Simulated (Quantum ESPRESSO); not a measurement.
# ScAlN2 (P4/mmm): zone-centre phonons

Aim: the zone-centre modes of ScAlN2 (P4/mmm).

Main program and level: Quantum ESPRESSO 7.5; DFT LDA, scalar-relativistic, plane waves, GBRV ultrasoft pseudopotentials.

Report form: the programs' logs are mostly left out.

The structure was built from a prototype and need not be the compound's stable phase.

### 1. The structure

It takes space group P4/mmm (No. 123, tetragonal). Conventional cell: a = 3.023 Å, b = 3.023 Å, c = 4.275 Å, α = 90.00°, β = 90.00°, γ = 90.00°. Al has 6 N at 2.14 Å nearest. Sc has 6 N at 2.14 Å nearest. Nearest to N lie 2 Al at 2.14 Å and 4 Sc at 2.14 Å. Nearest to N lie 2 Sc at 2.14 Å and 4 Al at 2.14 Å. Farther neighbours and most contacts between anions are not listed.

Coordinates:

```
Al Sc N
1.0
     3.02288    0.00000    0.00000
     0.00000    3.02288    0.00000
     0.00000    0.00000    4.27500
Al Sc N
1 1 2
Direct
  0.00000 0.00000 0.00000
  0.50000 0.50000 0.50000
  0.00000 0.00000 0.50000
  0.50000 0.50000 0.00000
```

### 2. A first look

Before anything dear is run, a loose run with smearing shows whether this is a metal and how far the cell is from rest.

File probe.in:

```
&control
   calculation = 'scf'
   prefix = 'x'
   outdir = './tmp'
   pseudo_dir = './pseudo'
   tprnfor = .true.
   tstress = .true.
   verbosity = 'high'
/
&system
   ibrav = 6
   celldm(1) = 5.71241812
   celldm(3) = 1.41421356
   nat = 4
   ntyp = 3
   ecutwfc = 50.0
   ecutrho = 300.0
   occupations = 'smearing'
   smearing = 'gaussian'
   degauss = 0.01
/
&electrons
   conv_thr = 1.0d-07
   mixing_beta = 0.7
   electron_maxstep = 100
/
ATOMIC_SPECIES
 Al     26.9815  Al.upf
 Sc     44.9559  Sc.upf
 N      14.0070  N.upf
ATOMIC_POSITIONS crystal
 Al     0.000000000   0.000000000   0.000000000
 Sc     0.500000000   0.500000000   0.500000000
 N      0.000000000   0.000000000   0.500000000
 N      0.500000000   0.500000000   0.000000000
K_POINTS automatic
 6 6 4 0 0 0
```

Command:

```sh
$ OMP_NUM_THREADS=1 mpirun -n 4 pw.x -nk 4 -in probe.in > probe.out
```

Elapsed: 5.4 s, on 4 MPI ranks of Intel Xeon at 2.70GHz, shared host.

Numbers from this step:

| Property | Result |
| --- | --- |
| volume per atom | 9.766 Å³ |
| pressure | -1.829 GPa |
| gap on the k-mesh | 0.5204 eV |

A gap of 0.52 eV opens on this mesh, so the crystal is taken as an insulator; the start stands at -1.8 GPa.

### 3. Relaxation

The relaxation runs at a cutoff a fifth above that of the response, since stress converges more slowly with the basis than frequencies do. Forces and stress are brought to rest with tight thresholds.

File relax.in:

```
&control
   calculation = 'vc-relax'
   prefix = 'x'
   outdir = './tmp'
   pseudo_dir = './pseudo'
   tprnfor = .true.
   tstress = .true.
   forc_conv_thr = 2.0d-05
   etot_conv_thr = 1.0d-07
   nstep = 40
/
&system
   ibrav = 6
   celldm(1) = 5.71241812
   celldm(3) = 1.41421356
   nat = 4
   ntyp = 3
   ecutwfc = 60
   ecutrho = 360.0
   occupations = 'fixed'
   nbnd = 14
/
&electrons
   conv_thr = 1.0d-11
   mixing_beta = 0.7
   electron_maxstep = 100
/
&ions
/
&cell
   press_conv_thr = 0.2
/
ATOMIC_SPECIES
 Al     26.9815  Al.upf
 Sc     44.9559  Sc.upf
 N      14.0070  N.upf
ATOMIC_POSITIONS crystal
 Al     0.000000000   0.000000000   0.000000000
 Sc     0.500000000   0.500000000   0.500000000
 N      0.000000000   0.000000000   0.500000000
 N      0.500000000   0.500000000   0.000000000
K_POINTS automatic
 10 10 8 0 0 0
```

Command:

```sh
$ OMP_NUM_THREADS=1 mpirun -n 4 pw.x -nk 4 -in relax.in > relax.out
```

Elapsed: 93 s, on 4 MPI ranks; 6.1 min of CPU time.

The steps of the relaxation:

```tsv
step	energy less that of the first step (eV)	largest force (eV/Å)	pressure (GPa)	volume (Å³)
1	0.0000	0.0000	-1.86	39.06
2	-0.0020	0.0000	0.40	38.69
3	-0.0021	0.0000	0.05	38.75
4	-0.0022	0.0000	-0.02	38.76
5	-0.0022	0.0000	0.00	38.76
6	-0.0020	0.0000	-0.01	38.76
```

```tsv
conventional cell, symmetrised	before	after	change
a (Å)	3.023	3.011	-0.4 %
b (Å)	3.023	3.011	-0.4 %
c (Å)	4.275	4.277	+0.0 %
volume (Å³/atom)	9.77	9.69	-0.8 %
```

Final coordinates:

```
Al Sc N
1.0
     3.01056    0.00000    0.00000
     0.00000    3.01056    0.00000
     0.00000    0.00000    4.27657
Al Sc N
1 1 2
Direct
  0.00000 0.00000 0.00000
  0.50000 0.50000 0.50000
  0.00000 0.00000 0.50000
  0.50000 0.50000 0.00000
```

The last row of the table of steps is pw.x's closing run on a basis chosen anew for the final cell, so its energy can jump.

Read from the output:

```
volume per atom   : 9.690 Å³
pressure          : -0.008333 GPa
gap on the k-mesh : 0.5156 eV
```

The volume changes by -0.8 % from the cell with which this run began.

### 4. Self-consistent run for the response

Perturbation theory inherits every error of the wavefunctions, so the threshold is set near the limit of the arithmetic. With a gap, occupations are fixed, which also allows the response to an electric field.

File scf.in:

```
&control
   calculation = 'scf'
   prefix = 'x'
   outdir = './tmp'
   pseudo_dir = './pseudo'
   tprnfor = .true.
   tstress = .true.
/
&system
   ibrav = 6
   celldm(1) = 5.68912915
   celldm(3) = 1.42052548
   nat = 4
   ntyp = 3
   ecutwfc = 50.0
   ecutrho = 300.0
   occupations = 'fixed'
   nbnd = 14
/
&electrons
   conv_thr = 1.0d-12
   mixing_beta = 0.7
   electron_maxstep = 100
/
ATOMIC_SPECIES
 Al     26.9815  Al.upf
 Sc     44.9559  Sc.upf
 N      14.0070  N.upf
ATOMIC_POSITIONS crystal
 Al     0.000000000   0.000000000   0.000000000
 Sc     0.500000000   0.500000000   0.500000000
 N      0.000000000   0.000000000   0.500000000
 N      0.500000000   0.500000000   0.000000000
K_POINTS automatic
 12 12 8 0 0 0
```

Command:

```sh
$ OMP_NUM_THREADS=1 mpirun -n 4 pw.x -nk 4 -in scf.in > scf.out
```

Elapsed: 22 s, on 4 MPI ranks; 85 s of CPU time.

This step gave:

```yaml
pressure: -0.051 GPa
gap_on_the_k_mesh: 0.5168 eV
```

The cell stands at -0.051 GPa, close enough for phonons.

### 5. Linear response at Γ

At q = 0 one unit cell holds all displacements; symmetry groups them into irreducible representations that are solved one by one. The response to a field gives ε∞ and the Born charges, which polar modes need.

File ph.in:

```
phonons
&inputph
   prefix = 'x'
   outdir = './tmp'
   fildyn = 'g.dyn'
   tr2_ph = 1.0d-18
   epsil = .true.
/
0.000000000000 0.000000000000 0.000000000000
```

Command:

```sh
$ OMP_NUM_THREADS=1 mpirun -n 4 ph.x -nk 4 -in ph.in > ph.out
```

Wall time 8.1 min (4 MPI ranks).

This step gave:

| Quantity | Value |
| --- | --- |
| miss of the charge sum rule | 0.03112 e |
| largest acoustic frequency at the zone centre before the sum rule | -9.55 cm⁻¹ |
| highest optical zone-centre mode (no LO-TO term) | 647.3 cm⁻¹ |
| lowest optical zone-centre mode | 200.1 cm⁻¹ |
| mean high-frequency dielectric constant | 10.85 |
| largest Born charge in size (third of the trace) | 4.742 e |

Born charge (rows field, columns displacement), before the sum rule (e), principal values of the symmetric part by kind of site:

```tsv
atom	atoms with these values	low	middle	high	mean
Al1	1	3.07	3.07	3.17	3.10
Sc2	1	4.11	5.06	5.06	4.74
N3	1	-5.02	-5.02	-3.37	-4.47
N4	1	-3.92	-3.14	-3.14	-3.40
```

In full for N4:

```
-3.14  0.00  0.00
 0.00 -3.14  0.00
 0.00  0.00 -3.92
```

High-frequency dielectric tensor:

```
12.44  0.00  0.00
 0.00 12.44  0.00
 0.00  0.00  7.67
```

The acoustic modes at Γ come out as far as 9.6 cm⁻¹ from zero, where they should vanish, a small numerical error; the Born charges miss their sum rule by 0.031 e, which is fair.

### 6. Modes with the sum rule

A rigid shift of the crystal must cost nothing, but grids and finite bases break this; the acoustic sum rule is imposed before the matrix is diagonalised again. With Born charges the intensities follow, and the static dielectric tensor.

File dynmat.in:

```
&input
   fildyn = 'g.dyn'
   asr = 'crystal'
   fileig = 'dynmat.eig'
   lperm = .true.
/
```

Command:

```sh
$ dynmat.x -in dynmat.in > dynmat.out
```

Elapsed: 0.73 s, on 1 thread.

Numbers from this step:

```yaml
mean_static_dielectric_constant: 63.48
```

Unit eigenvectors of the mass-weighted matrix after the sum rule; no LO-TO term. Modes at Γ, with each element's share of the kinetic energy:

```tsv
mode	frequency (cm⁻¹)	symmetry	Al %	Sc %	N %
1	0.0	acoustic	27	45	28
2	0.0	acoustic	27	45	28
3	0.0	acoustic	27	45	28
4	200.1	A2u	36	1	63
5	223.0	Eu	58	3	40
6	223.0	Eu	58	3	40
7	268.6	Eu	14	44	41
8	268.6	Eu	14	44	41
9	380.1	A2u	35	52	14
10	490.6	Eu	1	8	91
11	490.6	Eu	1	8	91
12	647.3	A2u	2	3	95
```

Displacements in mode 4 (200.1 cm⁻¹), the largest set to 1:
```
Al1  0.00  0.00 -0.56
Sc2  0.00  0.00 -0.06
N3   0.00  0.00  1.00
N4   0.00  0.00  0.29
```

Displacements in mode 7 (268.6 cm⁻¹), the largest set to 1:
```
Al1 -0.32 -0.43  0.00
Sc2  0.43  0.58  0.00
N3  -0.02 -0.03  0.00
N4  -0.75 -1.00  0.00
```

Degenerate modes summed, no LO-TO term. Lines of the infrared spectrum (strongest = 100):

```tsv
position (cm⁻¹)	lines merged	label	IR intensity, relative
200	1	A2u	55
223	2	Eu	66
269	2	Eu	43
380	1	A2u	8.1
491	2	Eu	100
647	1	A2u	18
```

Static dielectric tensor (ions relaxed, fixed cell):

```
60.94  0.00  0.00
 0.00 60.94  0.00
 0.00  0.00 68.57
```

The rule moves no optical mode by more than 0.1 cm⁻¹.

### 7. Sum rules set otherwise (asr simple)

The rule can be imposed in more than one way; the choices should agree where the raw error is small.

File dynmat.in:

```
&input
   fildyn = 'g.dyn'
   asr = 'simple'
   fileig = 'dynmat.eig'
   lperm = .true.
/
```

Command:

```sh
$ dynmat.x -in dynmat.in > dynmat.out
```

Run time: 0.73 s. Hardware: 1 thread.

Numbers from this step:

- highest optical zone-centre mode (no LO-TO term): 647.4 cm⁻¹
- lowest optical zone-centre mode: 200.4 cm⁻¹
- mean static dielectric constant: 63.38

Zone-centre frequencies as printed; negative means imaginary. Modes:

```tsv
mode	frequency (cm⁻¹)
1	0
2	0
3	0
4	200.4
5	223.2
6	223.2
7	268.7
8	268.7
9	380.2
10	490.7
11	490.7
12	647.4
```

Against the first rule no mode moves by more than 0.3 cm⁻¹.

### 8. Sum rules set otherwise (asr no)

Without the rule the raw error of the acoustic modes shows.

File dynmat.in:

```
&input
   fildyn = 'g.dyn'
   asr = 'no'
   fileig = 'dynmat.eig'
   lperm = .true.
/
```

Command:

```sh
$ dynmat.x -in dynmat.in > dynmat.out
```

Elapsed: 0.75 s, on 1 thread.

Read from the output:

* highest optical zone-centre mode (no LO-TO term): 647.3 cm⁻¹
* lowest optical zone-centre mode: 200.1 cm⁻¹
* mean static dielectric constant: 63.52

Zone-centre frequencies as printed; negative means imaginary. Modes:

```tsv
mode	frequency (cm⁻¹)
1	-9.55
2	-9.55
3	-9.48
4	200.1
5	223
6	223
7	268.6
8	268.6
9	380.1
10	490.6
11	490.6
12	647.3
```

Against the first rule no mode moves by more than 9.6 cm⁻¹.

### 9. The LO-TO splitting (1 0 0)

A longitudinal polar mode sets up a macroscopic field that stiffens it; the term hangs on the direction from which q goes to zero.

File dynmat.in:

```
&input
   fildyn = 'g.dyn'
   asr = 'crystal'
   fileig = 'dynmat.eig'
   q(1) = 1.0
   q(2) = 0.0
   q(3) = 0.0
/
```

Command:

```sh
$ dynmat.x -in dynmat.in > dynmat.out
```

Elapsed: 0.75 s, on 1 thread.

Read from the output:

```yaml
highest_mode_moved_by_the_lo_to_term: 719.1 cm⁻¹
```

Zone-centre frequencies as printed; negative means imaginary. Modes:

```tsv
mode	frequency (cm⁻¹)
1	0
2	0
3	0
4	200.1
5	222.9
6	248.9
7	268.6
8	363.2
9	380.1
10	490.6
11	647.3
12	719.1
```

The field moves 3 modes; the highest of them now lies at 719 cm⁻¹, where the highest that moved away lay at 491.

### 10. Modes along a direction of q (0 0 1)

File dynmat.in:

```
&input
   fildyn = 'g.dyn'
   asr = 'crystal'
   fileig = 'dynmat.eig'
   q(1) = 0.0
   q(2) = 0.0
   q(3) = 1.0
/
```

Command:

```sh
$ dynmat.x -in dynmat.in > dynmat.out
```

Wall time 0.75 s (1 thread).

Numbers from this step:

```yaml
highest_mode_moved_by_the_lo_to_term: 807.1 cm⁻¹
```

Zone-centre frequencies as printed; negative means imaginary. Modes:

```tsv
mode	frequency (cm⁻¹)
1	0
2	0
3	0
4	222.9
5	222.9
6	268.6
7	268.6
8	352.5
9	490.6
10	490.6
11	517.4
12	807.1
```

The field moves 3 modes; the highest of them now lies at 807 cm⁻¹, where the highest that moved away lay at 647.

### 11. The LO-TO splitting (1 1 1)

File dynmat.in:

```
&input
   fildyn = 'g.dyn'
   asr = 'crystal'
   fileig = 'dynmat.eig'
   q(1) = 1.0
   q(2) = 1.0
   q(3) = 1.0
/
```

Command:

```sh
$ dynmat.x -in dynmat.in > dynmat.out
```

Elapsed: 0.8 s, on 1 thread.

This step gave:

```yaml
highest_mode_moved_by_the_lo_to_term: 748.8 cm⁻¹
```

Zone-centre frequencies as printed; negative means imaginary. Modes:

```tsv
mode	frequency (cm⁻¹)
1	0
2	0
3	0
4	209.5
5	222.9
6	253.2
7	268.6
8	357.8
9	399.4
10	490.6
11	616.3
12	748.8
```

The field moves 6 modes; the highest of them now lies at 749 cm⁻¹, where the highest that moved away lay at 647.

### 12. Outcome

* space group after relaxation: P4/mmm
* volume per atom: 9.69 Å³
* gap on the k-mesh: 0.517 eV
* highest optical zone-centre mode (no LO-TO term): 647.3 cm⁻¹
* lowest optical zone-centre mode: 200.1 cm⁻¹
* highest mode moved by the LO-TO term (probably not converged in the k mesh): 807.1 cm⁻¹
* mean high-frequency dielectric constant (probably not converged in the k mesh): 10.9
* largest Born charge in size (third of the trace) (probably not converged in the k mesh): 4.74 e
* mean static dielectric constant (probably not converged in the k mesh): 63.5
* imaginary optical modes at the zone centre (no q mesh in this session): none

**Reading.** At the LDA level the optical modes of ScAlN2 (P4/mmm) at the zone centre (no LO-TO term) run from 200 to 647 cm⁻¹. Along the directions run, the highest mode that the macroscopic field moves lies at 807 cm⁻¹. Lattice motion raises the mean dielectric constant from 10.85 to 63.48. ε∞, the Born charges and what follows from them are probably not converged in the k mesh. Of the 9 optical modes, 9 are infrared active alone. These are harmonic frequencies at zero temperature: anharmonic shifts and linewidths and thermal expansion are left out. The structure is a hypothetical one, built on a prototype.

[Host names and launcher messages were left out of these logs when they were recorded.]

[Logs are printed without paths, hosts, clocks, repeated set-up lines and the standing remarks that a program may print on its own settings, such as how far it seeks lower states.]

[Hosts, paths, dates, database ids (printed as entryN), source tags and the programs' standing remarks are cut or masked in the printed files.]
